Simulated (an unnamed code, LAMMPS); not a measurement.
**What do other settings change for liquid Al at 1300 K (112 atoms)?**

Density of this cell: 2.31 g/cm³. The cell holds 112 atoms: 112 Al. Its edges and angles: a = 12.948 Å, b = 12.948 Å, c = 12.948 Å, α = 90.0°, β = 90.0°, γ = 90.0°. 112 atoms (112 Al) placed at random at 2.39 g/cm³, melted at 1500 K for 10 ps at fixed volume with the Finnis-Sinclair Al potential (Mendelev, file Al_mm.eam.fs of the LAMMPS distribution). Snapshot at the end of a hold of 10 ps at 1300 K and zero pressure.

Geometry: as built.

Reference run: Kohn-Sham DFT, PBE, PAW (set soft_2), plane waves (unnamed code), cutoff 420 eV, k-mesh 2×2×2, fermi-dirac smearing of 0.1 eV.

```
r.m.s. force component                           : 1.02 eV/Å
pressure                                         : 1.576 GPa
spacing of highest filled and lowest empty level : 0.0119 eV
SCF cycles                                       : 7
time                                             : 2.3 min on 4 threads of Intel Xeon Platinum 8488C (Sapphire Rapids), shared host
```

**Question.** The same geometry is run again with each of these changes. How far do the results move, and how long does each run take?
- cutoff 500 eV
- support functions high
- Γ point alone
- cutoff 250 eV
- support functions low

Differences are against the plane-wave reference (Kohn-Sham DFT, PBE, PAW (set soft_2), plane waves), whose r.m.s. force component is 1.02 eV/Å. Energies are set beside the reference only for runs with its functional, potentials and electron count. The program adds a Pulay correction for the finite basis to its stress, so pressure follows the cutoff otherwise than in a code without one. Times are for 4 threads of Intel Xeon Platinum 8488C (Sapphire Rapids), shared host. The reference's time includes the DOS, ELF and grids, which some other runs skip.

```tsv
run	Δ force, r.m.s. (meV/Å)	share of r.m.s. force (%)	Δ energy (meV/atom)	Δ pressure (GPa)	cycles	time	host memory (GiB)
reference	-	-	-	-	7	2.3 min	5.6
cutoff 500 eV	0.151	0.0148	-0.409	-0.0011	7	3.1 min	6.9
support functions high	0.227	0.0222	-0.589	-0.0033	10	2.2 min	3.7
Γ point alone	88.6	8.69	-13.6	-0.12	7	13 s	2.1
cutoff 250 eV	34.1	3.34	99.0	0.790	8	64 s	6.6
support functions low	0.318	0.0312	-0.596	-0.0017	9	61 s	2.3
```

Among numerical settings the force difference runs from 0.15 meV/Å (cutoff 500 eV) to 89 meV/Å (Γ point alone). Differences between support functions and plane waves include what basis error the plane-wave run still has. 

[Logs are printed without paths, hosts, clocks, repeated set-up lines and the standing remarks that a program may print on its own settings, such as how far it seeks lower states.]

[Hosts, paths, dates, database ids (printed as entryN), source tags and the programs' standing remarks are cut or masked in the printed files.]
